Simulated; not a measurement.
# NbN/SiC/Mo: predicting the conductance of a thicker barrier

How it was computed: unnamed code, plane waves with PAW datasets, PBE. Interfaces are relaxed in a short slab (with D3(BJ) where the barrier is layered), set between ideal electrode layers that go on as semi-infinite leads, and the zero-bias conductance G at 300 K comes from T(E) on a typed mesh. The error is the largest of the program's estimates from energy step, mesh, the leads' potential steps and neutrality; its separate bound for narrow resonances between the energies solved isn't counted and can be far larger. The lower electrode is NbN (rock salt 001), the upper Mo (bcc 001) and the barrier SiC (zinc blende 001), on a net of side 3.111 Å; d is the distance between the electrodes' last planes.

What is known so far:

```tsv
planes in the barrier	d (Å)	G (S/m²)	error (%)	lead step (meV)
5	8.28	4.00e13	23	25
7	10.46	8.82e12	27	24
```

Q: A further run has 9 planes, d = 12.65 Å. Fit G ∝ exp(−βd) to the rows shown and predict its conductance.

**Worked fit.** Through two points, β = ln(4.00e13 / 8.82e12) / (10.46 − 8.28) = 1.51 / 2.18 = 0.694 Å⁻¹. From the last point shown, G = 8.82e12 × exp(−0.694 × 2.19) = 1.93e12 S/m².

Check: The run gave 2.46e12 S/m², with an error estimate of 25 % and a lead step of 25 meV. The prediction is 0.786 times that, too low by 21 %. That lies within the runs' own error estimates, carried through the fit.

Caveats: The interfaces are ideal, one cell wide, strained to a common net and relaxed from one registry with their symmetry kept. PBE's gaps are too small, so true decay constants are likely larger where the Fermi level lies deep in a gap. No spin-orbit coupling, phonons, disorder or image charges enter. The rows shown are chosen by tests on error estimates (under 100 to 120 %), lead steps (under 150 meV, though the program warns over 25), intact interfaces and, for fits, a steady trend in the rows shown; the data set holds 414 series of this kind, and not all pass.

Measured cost of this study's runs, whether or not they are used above (PBE, cutoff 420 eV), all on 4 threads of Arm Neoverse V1, shared host:

| run | formula | atoms | k-mesh | wall time |
| --- | --- | --- | --- | --- |
| cell relaxation | NbN | 4 | 12×12×7 | 6.9 s |
| cell relaxation | Mo | 2 | 12×12×10 | 6.6 s |
| relaxation of atoms | Nb4Si5Mo4C4N4 | 21 | 8×8×1 | 2.9 min |
| SCF and transmission | Nb12Si3Mo11C2N12 | 40 | 10×10×1 | 16 min |
| SCF and transmission | Nb12Si4Mo11C3N12 | 42 | 10×10×1 | 18 min |
| SCF and transmission | Nb12Si5Mo11C4N12 | 44 | 10×10×1 | 19 min |

[Logs are printed without paths, hosts, clocks, repeated set-up lines and the standing remarks that a program may print on its own settings, such as how far it seeks lower states.]
